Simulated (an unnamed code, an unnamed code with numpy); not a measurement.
# KLiCl2 (invented, alpha-NaFeO2 type): doping and the phonons, part 3 of 3

Aim: how do added electrons or holes change the phonons of KLiCl2 (invented, alpha-NaFeO2 type)? The cell was relaxed beforehand at this level; its volume lies 1.0 % over that of the starting entry.

unnamed code; DFT PBE, scalar-relativistic, plane waves, PAW.

So far. Step 9 (Self-consistent run, charge 0 e/cell): At this level the gap is 5.19 eV on the k-mesh of the self-consistent run, which can miss the band edges. The relaxed cell has a = 4.030, c = 20.580 Å (conventional setting).

### 14. Phonons, charge 0.16 e/cell

The input, input.yaml:

```yaml
crystal:
  lattice:
    - [2.0148672464, 1.163284147, 6.8600455834]
    - [-2.0148672464, 1.163284147, 6.8600455834]
    - [0.0, -2.3265682942, 6.8600455833]
  atoms:
    - { symbol: Li, position: [1.0, 0.0, 0.0] }
    - { symbol: K, position: [0.5, 0.5, 0.5] }
    - { symbol: Cl, position: [0.2653089208, 0.2653089208, 0.2653089208] }
    - { symbol: Cl, position: [0.7346910792, 0.7346910792, 0.7346910792] }
total_charge: 0.16
kpoints:
  mp_grid: { grid: [9, 9, 9] }
hamiltonian:
  xc: pbe
scf:
  occupations: { method: fermi_dirac, width: 0.05 }
  n_extra_bands: 10
output:
  eigenvalues: true
phonons:
  method: dfpt
```

Command:

```console
> dft run input.yaml --threads 4 --pin off --max-ram 8192MiB --backend cpu --events-out ev --progress --plain --runs-dir out
```

Numbers of over 12 decimals in the logs are rounded to 6 here.

Output:

```text
[...]
Crystal: 4 atoms, lattice volume = 96.474 Å³
Basis set: ecut = 420 eV, 1901 PW (Γ), exchange–correlation on 100×100×100 points (8 copies of the dense FFT grid, shifted against one another)
Bands: 23, of which v1, the nominal top of the filled ones, is band 13 counted from 1 (12 counted from 0)
Symmetry: 12 space group operations
k-points: 205 of 729 (irreducible under 2 space group operations, time reversal used)
[...]
k-point 1: bands = [... 9 lower, 0.7630, 0.9194, 1.0936, 1.1083, 6.7949, 8.3942, 9.2042, 10.1511, ... 6 higher]
  k-point 2: bands = [... 9 lower, 0.5113, 0.6257, 1.0160, 1.0582, 7.5470, 8.5926, 9.5874, 10.2649, ... 6 higher]
  k-point 204: bands = [... 9 lower, 0.8427, 0.8479, 0.9521, 1.0025, 7.6619, 8.2933, 8.5076, 10.0434, ... 6 higher]
[...]
ASR residual: 3.507e-5 → 0.000e0 eV/Å²; symmetrization residual: 1.089e-6 eV/Å²
  ASR residual per site (eV/Å²): 2.86e-5 7.93e-6 3.51e-5 3.51e-5
[...]
[key lines of the parts left out:]
SCF converged after 9 iterations
Free energy (F): -3908.986973 eV
Fermi energy:    1.129779 eV
```

The job ended after 1.9 min (4 threads of Arm Neoverse V1, shared host; peak memory 1.5 GiB).

### 15. Ground state, charge 0.4 e/cell

input.yaml: that of step 14 with these lines changed.

```diff
@@ -10,3 +10,3 @@
     - { symbol: Cl, position: [0.7346910792, 0.7346910792, 0.7346910792] }
-total_charge: 0.16
+total_charge: 0.4
 kpoints:
@@ -19,4 +19,5 @@
 output:
+  forces: true
+  stress: true
   eigenvalues: true
-phonons:
-  method: dfpt
+  populations: true
```

Output:

```text
[...]
Crystal: 4 atoms, lattice volume = 96.474 Å³
Basis set: ecut = 420 eV, 1901 PW (Γ), FFT grids on a1−a3, a2−a3, a3, exchange–correlation on 54×54×100 points (8 copies of the dense FFT grid, shifted against one another)
Bands: 23, of which v1, the nominal top of the filled ones, is band 13 counted from 1 (12 counted from 0)
Symmetry: 12 space group operations
[...]
k-point 2: bands = [... 9 lower, 0.3944, 0.4929, 0.8779, 0.9158, 7.6282, 8.6759, 9.6517, 10.3249, ... 6 higher]
  k-point 84: bands = [... 9 lower, 0.7079, 0.7117, 0.8145, 0.8618, 7.7414, 8.3304, 8.5878, 10.1423, ... 6 higher]
--- Löwdin populations: 4 sites ---
  site symbol       q [e]
     0     Li      2.2955
     1      K      8.2137
     2     Cl      7.5000
     3     Cl      7.5000
  spilling = 0.003548 (of n_electrons = 25.600000)
[key lines of the parts left out:]
SCF converged after 7 iterations
Free energy (F): -3909.233538 eV
Fermi energy:    0.931589 eV
P = ⅓ Tr σ = 2.0969 GPa (20.969 kbar)
```

Elapsed: 3.1 s, on 4 threads; peak memory 0.47 GiB.

### 16. Phonons, charge 0.4 e/cell

input.yaml: that of step 15 with these lines changed.

```diff
@@ -19,5 +19,4 @@
 output:
-  forces: true
-  stress: true
   eigenvalues: true
-  populations: true
+phonons:
+  method: dfpt
```

Output:

```text
[...]
Crystal: 4 atoms, lattice volume = 96.474 Å³
Basis set: ecut = 420 eV, 1901 PW (Γ), exchange–correlation on 100×100×100 points (8 copies of the dense FFT grid, shifted against one another)
Bands: 23, of which v1, the nominal top of the filled ones, is band 13 counted from 1 (12 counted from 0)
Symmetry: 12 space group operations
k-points: 205 of 729 (irreducible under 2 space group operations, time reversal used)
[...]
k-point 1: bands = [... 9 lower, 0.6261, 0.7837, 0.9492, 0.9662, 6.8791, 8.4539, 9.2884, 10.2595, ... 6 higher]
  k-point 2: bands = [... 9 lower, 0.3943, 0.4928, 0.8778, 0.9157, 7.6282, 8.6759, 9.6517, 10.3249, ... 6 higher]
  k-point 204: bands = [... 9 lower, 0.7078, 0.7116, 0.8145, 0.8617, 7.7414, 8.3304, 8.5878, 10.1423, ... 6 higher]
[...]
ASR residual: 4.126e-5 → 0.000e0 eV/Å²; symmetrization residual: 1.311e-6 eV/Å²
  ASR residual per site (eV/Å²): 4.35e-6 1.56e-6 4.13e-5 4.13e-5
[...]
[key lines of the parts left out:]
SCF converged after 10 iterations
Free energy (F): -3909.233538 eV
Fermi energy:    0.931548 eV
```

Run time: 1.9 min. Hardware: 4 threads; peak memory 1.5 GiB; 7.3 min of CPU time.

### 17. The series

This step: DFT PBE, scalar-relativistic, plane waves, PAW (unnamed code with numpy post-processing).

At the cell of the ground state; adiabatic phonons, no LO-TO term. Series, by row:

| cell charge x on a uniform background (positive: holes) (e/cell) | carriers (cm^-3) | pressure change (GPa) | gap between the band sets (eV) | Fermi level - valence top (eV) | largest force component (eV/Å) | highest Γ mode (cm⁻¹) | lowest optical Γ mode (cm⁻¹) | lowest mode off Γ (cm⁻¹) |
| --- | --- | --- | --- | --- | --- | --- | --- | --- |
| -0.4 | 4.15e21 | 0.719 | 4.977 | 6.327 | 0.3182 | 228.2 | 25.9 | - |
| -0.16 | 1.66e21 | 0.296 | 5.089 | 5.98 | 0.1034 | 257.4 | 39.8 | - |
| -0.04 | 4.15e20 | 0.065 | 5.165 | 5.535 | 0.022 | 270.3 | 43 | - |
| 0 | 0 | 0 | 5.192 | - | 1.00e-4 | 274.2 | 43.2 | - |
| 0.04 | 4.15e20 | 0.208 | 5.23 | 0.065 | 0.0241 | 239.6 | 39.7 | - |
| 0.16 | 1.66e21 | 0.84 | 5.343 | -0.0112 | 0.0963 | 192.2 | 34.8 | - |
| 0.4 | 4.15e21 | 2.097 | 5.574 | -0.0662 | 0.2406 | 165.4 | 45 | - |

Frequency against cell charge x on a uniform background (positive: holes):

| cell charge x on a uniform background (positive: holes) (e/cell) | highest Γ mode (cm⁻¹) | lowest optical Γ mode (cm⁻¹) |
| --- | --- | --- |
| -0.400 | 228 | 25.9 |
| -0.160 | 257 | 39.8 |
| -0.040 | 270 | 43 |
| 0.000 | 274 | 43.2 |
| 0.040 | 240 | 39.7 |
| 0.160 | 192 | 34.8 |
| 0.400 | 165 | 45 |

### 18. What came out

```
cell charge x on a uniform background (positive: holes) (e/cell), first and last : -0.4 and 0.4
pressure change (GPa), first and last                                            : 0.719 and 2.097
gap between the band sets (eV), first and last                                   : 4.977 and 5.574
Fermi level - valence top (eV), first and last                                   : 6.327 and -0.0662
largest force component (eV/Å), first and last                                   : 0.3182 and 0.2406
highest Γ mode (cm⁻¹), first and last                                            : 228.2 and 165.4
lowest optical Γ mode (cm⁻¹), first and last                                     : 25.9 and 45
```

With electrons at 4.2e21 cm⁻³ the highest zone-centre frequency falls by 16.8 %. With holes at 4.2e21 cm⁻³ the highest zone-centre frequency falls by 39.7 %. The highest zone-centre frequency goes from 274 to 165 cm⁻¹ at the last point. Frequencies are ranked by size, not followed by pattern, so where modes cross a single mode can soften far more than these figures show. In the members of the series only the zone centre was solved for the phonons. The ions stay at the places of the neutral crystal. The added charge is neutralised by a uniform background, so no dopant atoms are present, and the pressure of such a cell depends on that convention. The structure was built on a prototype and is not known to exist; its stability against other structures was not tested.

[Launcher and loader lines and one remark on files are left out of these logs.]

[Logs are printed without paths, hosts, clocks, repeated set-up lines and the standing remarks that a program may print on its own settings, such as how far it seeks lower states.]

[Hosts, paths, dates, database ids (printed as entryN), source tags and the programs' standing remarks are cut or masked in the printed files.]
